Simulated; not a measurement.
# Metal on semiconductor: SiC/GaN/Hf, part 2 of 3

Aim: where the metal's Fermi level sits in the semiconductor's gap in SiC/GaN/Hf, and what the stack passes. The semiconductor is SiC zinc blende(111), undoped, with its far face capped by hydrogen, and the metal is Hf hcp(0001), with GaN wurtzite(0001) between them (whole bilayers). After relaxation the nearest pair at the metal is Hf–Ga at 3.02 Å, at a slant. The common net has a side of 3.097 Å, which strains the semiconductor by +0.0 %, the layer between by -3.8 % and the metal by -3.2 %, against typed lattice constants near PBE's. The first steps treat the bulk crystals alone.

PBE DFT, plane waves, PAW files (the session's first sound run).

So far, channels of the lower lead: step 5 (the contact's transmission, atomic planes in the barrier 4 …) 0.0278.

## Step 6: T(E) from the semiconductor into the metal, atomic planes in the barrier 8, gap between the electrodes 13.08 Å

System of this step: SiC/GaN/Hf. The cell holds 35 atoms: 7 C, 7 Si, 4 N, 4 Ga, 12 Hf and 1 H. Its edges and angles: a = 3.097 Å, b = 3.097 Å, c = 72.493 Å, α = 90.0°, β = 90.0°, γ = 120.0°. Regions: left electrode, 14 atoms (7 C and 7 Si); barrier, 8 atoms (4 N and 4 Ga); right electrode, 12 atoms (12 Hf). Vacuum lies along c.

A thicker layer between them.

input.yaml reads:

```yaml
crystal:
  lattice:
    - [3.097, 0.0, 0.0]
    - [-1.5485, 2.6820806755, 0.0]
    - [0.0, 0.0, 72.4931267344]
  atoms:
    - { symbol: C, position: [0.66666667, 0.33333333, 0.1117347308] }
    - { symbol: Si, position: [0.0, 0.0, 0.1204543069] }
    - { symbol: C, position: [0.0, 0.0, 0.1466162781] }
    - { symbol: Si, position: [0.33333333, 0.66666667, 0.1553358542] }
    - { symbol: C, position: [0.33333333, 0.66666667, 0.1814978254] }
    - { symbol: Si, position: [0.66666667, 0.33333333, 0.1902174015] }
    - { symbol: C, position: [0.66666667, 0.33333333, 0.2163793728] }
    - { symbol: Si, position: [0.0, 0.0, 0.2250989489] }
    - { symbol: C, position: [0.0, 0.0, 0.2512609201] }
    - { symbol: Si, position: [0.33333333, 0.66666667, 0.2599804962] }
    - { symbol: C, position: [0.33333333, 0.66666667, 0.2861424674] }
    - { symbol: Si, position: [0.66666667, 0.33333333, 0.2948620435] }
    - { symbol: C, position: [0.66666667, 0.33333333, 0.3212230361] }
    - { symbol: Si, position: [0.0, 0.0, 0.32936732] }
    - { symbol: "N", position: [0.0, 0.0, 0.3540808965] }
    - { symbol: Ga, position: [0.33333333, 0.66666667, 0.3647194909] }
    - { symbol: "N", position: [0.33333333, 0.66666667, 0.3910603912] }
    - { symbol: Ga, position: [0.0, 0.0, 0.4016369643] }
    - { symbol: "N", position: [0.0, 0.0, 0.4280243546] }
    - { symbol: Ga, position: [0.33333333, 0.66666667, 0.4385712358] }
    - { symbol: "N", position: [0.33333333, 0.66666667, 0.4649512192] }
    - { symbol: Ga, position: [0.0, 0.0, 0.4761658788] }
    - { symbol: Hf, position: [0.33333333, 0.66666667, 0.5098161344] }
    - { symbol: Hf, position: [0.0, 0.0, 0.5444342174] }
    - { symbol: Hf, position: [0.33333333, 0.66666667, 0.580719269] }
    - { symbol: Hf, position: [0.0, 0.0, 0.6165770304] }
    - { symbol: Hf, position: [0.33333333, 0.66666667, 0.6524347918] }
    - { symbol: Hf, position: [0.0, 0.0, 0.6882925532] }
    - { symbol: Hf, position: [0.33333333, 0.66666667, 0.7241503146] }
    - { symbol: Hf, position: [0.0, 0.0, 0.760008076] }
    - { symbol: Hf, position: [0.33333333, 0.66666667, 0.7958658374] }
    - { symbol: Hf, position: [0.0, 0.0, 0.8317235988] }
    - { symbol: Hf, position: [0.33333333, 0.66666667, 0.8675813601] }
    - { symbol: Hf, position: [0.0, 0.0, 0.9034391215] }
    - { symbol: H, position: [0.66666667, 0.33333333, 0.0965608785] }
kpoints:
  mp_grid: { grid: [12, 12, 1] }
scf:
  occupations: { method: fermi_dirac, width: 0.1 }
  max_iter: 150
hamiltonian:
  xc: pbe
efield:
  axis: 3
  dipole_correction: true
output:
  transmission:
    kmesh: [18, 18]
    e_range: [-2.5, 2.5]
    de: 0.05
    leads: [[5, 7], [28, 30]]
  dos: { projected: true, e_range: [-6, 5], de: 0.05 }
  write_potential: true
  write_density: true
  volumetric_format: npy
```

On the command line:

```bash
dft run input.yaml --threads 4 --pin off --max-ram 16384MiB --backend cpu --events-out ev --progress --plain --runs-dir out
```

Run time: 4.5 min. Hardware: 4 threads of Intel Xeon Platinum 8488C (Sapphire Rapids), shared host; peak memory 5.3 GiB.

Numbers from this step:

```yaml
free_energy: -211552.6427 eV
fermi_energy: 12.76 eV
potential_step_in_the_lower_lead: 137.6 meV
potential_step_in_the_upper_lead: 8.1 meV
```

One spin. The transmission, zone mean by energy, zero at the Fermi level:

```tsv
energy (eV)	transmission, zone mean
-2.400	3.8e-4
-2.200	1.4e-5
-2.000	1.2e-6
-1.800	0
-1.600	0
-1.400	0
-1.200	0
-1.000	0
-0.800	0
-0.600	0
-0.400	0
-0.200	0
0.000	0
0.200	0
0.400	0
0.600	1.1e-4
0.800	0.00224
1.000	0.00145
1.200	6.0e-4
1.400	8.9e-4
1.600	0.00272
1.800	0.0135
1.950	0.0983
2.000	0.0964
2.200	0.0549
2.400	0.0888
```

One spin. The open channels, zone mean by energy, zero at the Fermi level:

```tsv
energy (eV)	lower lead	upper lead
-2.400	0.769	0.593
-2.200	0.583	0.676
-2.000	0.435	0.552
-1.800	0.287	0.552
-1.600	0.0648	0.528
-1.400	0	0.719
-1.200	0	1.12
-1.000	0	1.25
-0.800	0	1.19
-0.600	0	1.01
-0.400	0	0.426
-0.200	0	0.451
0.000	0.0278	0.630
0.200	0.0648	1.06
0.400	0.120	1.26
0.600	0.176	1.26
0.800	0.213	1.20
1.000	0.306	1.06
1.200	0.343	0.75
1.400	0.361	0.765
1.600	0.509	0.886
1.800	0.565	0.886
2.000	0.602	0.948
2.200	0.639	1.16
2.400	0.843	1.16
```

Projected DOS an atom over height of the atomic layer and energy from the Fermi level. Layers: H C Si C Si C Si C Si C Si C Si C Si N Ga N Ga N Ga N Ga Hf Hf Hf Hf Hf Hf Hf Hf Hf Hf Hf Hf; projections on atoms miss part of the total, and the computed bands can run out at the top of the range; a column is the mean of 3 neighbouring layers, the last of those left over.

Values in states/eV, 22 rows by 12 columns, each cell a mean:
```
0.18 0.15 0.13 0.12 0.15 0.28 0.21 0.30 0.59 0.52 0.54 0.52
0.23 0.22 0.31 0.27 0.32 0.30 0.28 0.38 0.68 0.71 0.69 0.71
0.27 0.30 0.30 0.27 0.37 0.22 0.41 0.44 0.59 0.57 0.57 1.02
0.23 0.29 0.42 0.30 0.29 0.26 0.31 0.38 0.65 0.66 0.66 0.93
0.17 0.13 0.16 0.19 0.36 0.47 0.30 0.37 0.65 0.66 0.64 0.92
0.13 0.15 0.18 0.15 0.20 0.33 0.17 0.50 0.92 0.84 0.87 1.12
0.05 0.11 0.12 0.15 0.20 0.22 0.09 0.49 1.11 1.03 1.05 0.87
0.02 0.06 0.08 0.08 0.13 0.12 0.03 0.30 1.02 1.14 1.11 0.99
0.01 0.05 0.07 0.06 0.11 0.07 0.03 0.58 1.50 1.49 1.45 1.58
0.00 0.01 0.02 0.04 0.06 0.02 0.01 0.37 1.24 1.34 1.34 1.51
0.00 0.00 0.01 0.01 0.02 0.01 0.00 0.27 0.64 0.61 0.66 1.25
0.00 0.00 0.00 0.00 0.00 0.00 0.03 0.57 1.41 1.44 1.40 1.22
0.01 0.01 0.00 0.00 0.00 0.00 0.04 0.57 1.13 1.09 1.13 1.27
0.13 0.14 0.07 0.05 0.00 0.01 0.08 0.80 0.79 0.76 0.73 0.62
0.22 0.39 0.27 0.28 0.04 0.04 0.23 0.63 0.81 0.88 0.88 0.77
0.31 0.61 0.41 0.48 0.13 0.18 0.31 0.67 0.82 0.76 0.75 0.81
0.34 0.63 0.41 0.64 0.30 0.40 0.47 0.48 0.69 0.68 0.69 0.61
0.31 0.63 0.46 0.64 0.42 0.57 0.61 0.52 0.54 0.59 0.59 0.42
0.33 0.60 0.48 0.56 0.42 0.71 0.57 0.36 0.25 0.25 0.24 0.26
0.31 0.61 0.49 0.61 0.49 0.72 0.38 0.33 0.25 0.25 0.25 0.20
0.33 0.44 0.34 0.50 0.45 0.66 0.33 0.22 0.13 0.13 0.13 0.13
0.35 0.32 0.32 0.40 0.38 0.55 0.29 0.19 0.14 0.13 0.13 0.12
```
Columns: height of the atomic layer (Å) from 7.94 to 64.2 (not evenly spaced); rows upwards: energy from the Fermi level (eV) from -6 to 5.

The semiconductor's channels close between -1.55 and -0.15 eV. In the worse lead the potential repeats within 138 meV, which the program flags as too much for a lead, so a field runs through the lead, as a polar stacking gives, or the lead is short. At one or more of this run's solves the program warned of density in the dipole ramp over its bound, where dipole, forces and levels can be off.

## Step 7: The contact's transmission, atomic planes in the barrier 12, gap between the electrodes 18.44 Å

System of this step: SiC/GaN/Hf. The cell holds 39 atoms: 7 C, 7 Si, 6 N, 6 Ga, 12 Hf and 1 H. Its edges and angles: a = 3.097 Å, b = 3.097 Å, c = 77.850 Å, α = 90.0°, β = 90.0°, γ = 120.0°. Regions: left electrode, 14 atoms (7 C and 7 Si); barrier, 12 atoms (6 N and 6 Ga); right electrode, 12 atoms (12 Hf). Vacuum lies along c.

input.yaml reads:

```yaml
crystal:
  lattice:
    - [3.097, 0.0, 0.0]
    - [-1.5485, 2.6820806755, 0.0]
    - [0.0, 0.0, 77.8497038984]
  atoms:
    - { symbol: C, position: [0.66666667, 0.33333333, 0.1040466385] }
    - { symbol: Si, position: [0.0, 0.0, 0.1121662498] }
    - { symbol: C, position: [0.0, 0.0, 0.1365281035] }
    - { symbol: Si, position: [0.33333333, 0.66666667, 0.1446477148] }
    - { symbol: C, position: [0.33333333, 0.66666667, 0.1690095685] }
    - { symbol: Si, position: [0.66666667, 0.33333333, 0.1771291798] }
    - { symbol: C, position: [0.66666667, 0.33333333, 0.2014910335] }
    - { symbol: Si, position: [0.0, 0.0, 0.2096106447] }
    - { symbol: C, position: [0.0, 0.0, 0.2339724984] }
    - { symbol: Si, position: [0.33333333, 0.66666667, 0.2420921097] }
    - { symbol: C, position: [0.33333333, 0.66666667, 0.2664539634] }
    - { symbol: Si, position: [0.66666667, 0.33333333, 0.2745735747] }
    - { symbol: C, position: [0.66666667, 0.33333333, 0.2991207558] }
    - { symbol: Si, position: [0.0, 0.0, 0.3067046588] }
    - { symbol: "N", position: [0.0, 0.0, 0.3297177769] }
    - { symbol: Ga, position: [0.33333333, 0.66666667, 0.3396243653] }
    - { symbol: "N", position: [0.33333333, 0.66666667, 0.3641528365] }
    - { symbol: Ga, position: [0.0, 0.0, 0.3740016711] }
    - { symbol: "N", position: [0.0, 0.0, 0.3985734336] }
    - { symbol: Ga, position: [0.33333333, 0.66666667, 0.4083946192] }
    - { symbol: "N", position: [0.33333333, 0.66666667, 0.4329594844] }
    - { symbol: Ga, position: [0.0, 0.0, 0.442808319] }
    - { symbol: "N", position: [0.0, 0.0, 0.4673800815] }
    - { symbol: Ga, position: [0.33333333, 0.66666667, 0.4772012671] }
    - { symbol: "N", position: [0.33333333, 0.66666667, 0.5017661323] }
    - { symbol: Ga, position: [0.0, 0.0, 0.5122091487] }
    - { symbol: Hf, position: [0.33333333, 0.66666667, 0.543544043] }
    - { symbol: Hf, position: [0.0, 0.0, 0.5757801718] }
    - { symbol: Hf, position: [0.33333333, 0.66666667, 0.6095685706] }
    - { symbol: Hf, position: [0.0, 0.0, 0.6429590797] }
    - { symbol: Hf, position: [0.33333333, 0.66666667, 0.6763495887] }
    - { symbol: Hf, position: [0.0, 0.0, 0.7097400977] }
    - { symbol: Hf, position: [0.33333333, 0.66666667, 0.7431306068] }
    - { symbol: Hf, position: [0.0, 0.0, 0.7765211158] }
    - { symbol: Hf, position: [0.33333333, 0.66666667, 0.8099116248] }
    - { symbol: Hf, position: [0.0, 0.0, 0.8433021338] }
    - { symbol: Hf, position: [0.33333333, 0.66666667, 0.8766926429] }
    - { symbol: Hf, position: [0.0, 0.0, 0.9100831519] }
    - { symbol: H, position: [0.66666667, 0.33333333, 0.0899168481] }
kpoints:
  mp_grid: { grid: [12, 12, 1] }
scf:
  occupations: { method: fermi_dirac, width: 0.1 }
  max_iter: 150
hamiltonian:
  xc: pbe
efield:
  axis: 3
  dipole_correction: true
output:
  transmission:
    kmesh: [18, 18]
    e_range: [-2.5, 2.5]
    de: 0.05
    leads: [[5, 7], [32, 34]]
  dos: { projected: true, e_range: [-6, 5], de: 0.05 }
  write_potential: true
  write_density: true
  volumetric_format: npy
```

Run time: 5.2 min. Hardware: 4 threads; peak memory 6 GiB.

The semiconductor's channels close between -1.55 and -0.15 eV. In the worse lead the potential repeats within 139 meV, which the program flags as too much for a lead, so a field runs through the lead, as a polar stacking gives, or the lead is short. At one or more of this run's solves the program warned of density in the dipole ramp over its bound, where dipole, forces and levels can be off.

## Step 8: Side by side

Times are for 4 threads of Intel Xeon Platinum 8488C (Sapphire Rapids), shared host. Results by setting:

```tsv
no.	gap between the electrodes (Å)	potential step in the lower lead (meV)	time	memory (GiB)
1	7.72	117.4	3.4 min	4.7
2	13.08	137.6	4.5 min	5.3
3	18.44	139.2	5.2 min	6.0
```

The runs together. Table of transmission, zone mean by energy, zero at the Fermi level:

```tsv
energy (eV)	7.72	13.08	18.44
-2.50	0.0213	0.00201	2.6e-4
-2.40	0.0227	3.8e-4	1.1e-5
-2.35	0.00990	2.3e-4	9.1e-6
-2.25	0.00318	2.7e-5	2.4e-6
-2.10	6.6e-4	2.2e-6	2.6e-7
-1.95	5.5e-5	2.4e-7	1.9e-8
-1.80	0	0	0
-1.70	0	0	0
-1.55	0	0	0
-1.40	0	0	0
-1.30	0	0	0
-1.15	0	0	0
-1.00	0	0	0
-0.90	0	0	0
-0.75	0	0	0
-0.60	0	0	0
-0.45	0	0	0
-0.35	0	0	0
-0.20	0	0	0
-0.05	0	0	0
0.00	0	0	0
0.05	0	0	0
0.20	0	0	0
0.35	0	0	0
0.45	0	2.3e-6	1.6e-6
0.60	0.0219	1.1e-4	8.2e-6
0.75	0.0659	4.9e-4	5.2e-5
0.80	0.0677	0.00224	2.9e-4
0.90	0.0548	0.00149	2.6e-4
1.00	0.0298	0.00145	4.8e-4
1.15	0.0141	9.7e-4	3.0e-4
1.30	0.0115	9.4e-4	2.6e-4
1.35	0.0367	7.8e-4	2.6e-4
1.40	0.0134	8.9e-4	4.6e-4
1.55	0.0318	0.00206	3.2e-4
1.70	0.0640	0.00538	7.9e-4
1.80	0.112	0.0135	0.00280
1.95	0.148	0.0983	0.0377
2.10	0.0984	0.0612	0.108
2.25	0.0845	0.0569	0.0842
2.35	0.0885	0.0678	0.0747
2.40	0.0978	0.0888	0.0706
2.50	0.0880	0.0839	0.0616
```

## Step 9: The first cell with another functional

This step: LDA DFT, plane waves, PAW files; ballistic transmission by layer matching between semi-infinite leads.

System of this step: SiC/GaN/Hf. The cell holds 31 atoms: 7 C, 7 Si, 2 N, 2 Ga, 12 Hf and 1 H. Its edges and angles: a = 3.097 Å, b = 3.097 Å, c = 67.137 Å, α = 90.0°, β = 90.0°, γ = 120.0°. Regions: left electrode, 14 atoms (7 C and 7 Si); barrier, 4 atoms (2 N and 2 Ga); right electrode, 12 atoms (12 Hf). Vacuum lies along c.

The first cell is run again with another functional of like gap, which tests the alignment more than the gap.

input.yaml reads:

```yaml
crystal:
  lattice:
    - [3.097, 0.0, 0.0]
    - [-1.5485, 2.6820806755, 0.0]
    - [0.0, 0.0, 67.1365495704]
  atoms:
    - { symbol: C, position: [0.66666667, 0.33333333, 0.120649632] }
    - { symbol: Si, position: [0.0, 0.0, 0.1300649109] }
    - { symbol: C, position: [0.0, 0.0, 0.1583142491] }
    - { symbol: Si, position: [0.33333333, 0.66666667, 0.1677295279] }
    - { symbol: C, position: [0.33333333, 0.66666667, 0.1959788661] }
    - { symbol: Si, position: [0.66666667, 0.33333333, 0.205394145] }
    - { symbol: C, position: [0.66666667, 0.33333333, 0.2336434832] }
    - { symbol: Si, position: [0.0, 0.0, 0.2430587621] }
    - { symbol: C, position: [0.0, 0.0, 0.2713081003] }
    - { symbol: Si, position: [0.33333333, 0.66666667, 0.2807233791] }
    - { symbol: C, position: [0.33333333, 0.66666667, 0.3089727173] }
    - { symbol: Si, position: [0.66666667, 0.33333333, 0.3183879962] }
    - { symbol: C, position: [0.66666667, 0.33333333, 0.346852235] }
    - { symbol: Si, position: [0.0, 0.0, 0.3556463212] }
    - { symbol: "N", position: [0.0, 0.0, 0.3823317026] }
    - { symbol: Ga, position: [0.33333333, 0.66666667, 0.3938191112] }
    - { symbol: "N", position: [0.33333333, 0.66666667, 0.4222616545] }
    - { symbol: Ga, position: [0.0, 0.0, 0.4343710903] }
    - { symbol: Hf, position: [0.33333333, 0.66666667, 0.4707061754] }
    - { symbol: Hf, position: [0.0, 0.0, 0.5080863073] }
    - { symbol: Hf, position: [0.33333333, 0.66666667, 0.5472664091] }
    - { symbol: Hf, position: [0.0, 0.0, 0.5859851287] }
    - { symbol: Hf, position: [0.33333333, 0.66666667, 0.6247038484] }
    - { symbol: Hf, position: [0.0, 0.0, 0.663422568] }
    - { symbol: Hf, position: [0.33333333, 0.66666667, 0.7021412877] }
    - { symbol: Hf, position: [0.0, 0.0, 0.7408600073] }
    - { symbol: Hf, position: [0.33333333, 0.66666667, 0.779578727] }
    - { symbol: Hf, position: [0.0, 0.0, 0.8182974466] }
    - { symbol: Hf, position: [0.33333333, 0.66666667, 0.8570161663] }
    - { symbol: Hf, position: [0.0, 0.0, 0.8957348859] }
    - { symbol: H, position: [0.66666667, 0.33333333, 0.1042651141] }
kpoints:
  mp_grid: { grid: [12, 12, 1] }
scf:
  occupations: { method: fermi_dirac, width: 0.1 }
  max_iter: 150
hamiltonian:
  xc: lda
efield:
  axis: 3
  dipole_correction: true
output:
  transmission:
    kmesh: [18, 18]
    e_range: [-2.5, 2.5]
    de: 0.05
    leads: [[5, 7], [24, 26]]
  dos: { projected: true, e_range: [-6, 5], de: 0.05 }
  write_potential: true
  write_density: true
  volumetric_format: npy
```

The job ended after 4.2 min (4 threads; peak memory 4.7 GiB; 16 min of CPU time).

This step gave:

| Quantity | Value |
| --- | --- |
| free energy | -199866.2278 eV |
| Fermi energy | 12.48 eV |
| channels of the upper lead | 0.6667 |
| potential step in the lower lead | 116.5 meV |
| potential step in the upper lead | 31.5 meV |

One spin. Transmission, zone mean against energy, zero at the Fermi level:

energy (eV), transmission, zone mean and a bar:
```
   -2.400      0.038 ########
   -2.200      0.002 
   -2.000      0.000 
   -1.800      0.000 
   -1.600      0.000 
   -1.400      0.000 
   -1.200      0.000 
   -1.000      0.000 
   -0.800      0.000 
   -0.600      0.000 
   -0.400      0.000 
   -0.200      0.000 
    0.000      0.000 
    0.200      0.000 
    0.400      0.000 
    0.600      0.023 #####
    0.800      0.074 ###############
    1.000      0.031 ######
    1.200      0.012 ###
    1.250      0.026 #####
    1.400      0.013 ###
    1.600      0.046 #########
    1.800      0.118 ########################
    1.950      0.147 ##############################
    2.000      0.145 ##############################
    2.200      0.089 ##################
    2.400      0.090 ##################
```

One spin. Open channels, zone mean against energy, zero at the Fermi level:

```tsv
energy (eV)	lower lead	upper lead
-2.50	0.972	0.667
-2.35	0.769	0.583
-2.25	0.676	0.583
-2.10	0.565	0.608
-1.95	0.435	0.590
-1.80	0.324	0.552
-1.70	0.194	0.491
-1.55	0.0648	0.602
-1.40	0	0.719
-1.30	0	0.867
-1.15	0	1.12
-1.00	0	1.25
-0.90	0	1.27
-0.75	0	1.27
-0.60	0	1.06
-0.45	0	0.583
-0.35	0	0.426
-0.20	0	0.469
-0.05	0.00926	0.667
0.00	0.0278	0.667
0.05	0.0278	0.630
0.20	0.0648	1.09
0.35	0.120	1.27
0.45	0.120	1.38
0.60	0.176	1.23
0.75	0.176	1.35
0.90	0.231	1.27
1.00	0.306	0.972
1.15	0.343	0.935
1.30	0.343	0.747
1.40	0.361	0.710
1.55	0.472	0.941
1.70	0.528	0.830
1.80	0.602	0.941
1.95	0.602	0.948
2.10	0.639	1.13
2.25	0.769	1.07
2.35	0.843	1.16
2.50	0.898	1.05
```

(Part 2 of 3 ends here.)

[Logs are printed without paths, hosts, clocks, repeated set-up lines and the standing remarks that a program may print on its own settings, such as how far it seeks lower states.]

[Hosts, paths, dates, database ids (printed as entryN), source tags and the programs' standing remarks are cut or masked in the printed files.]
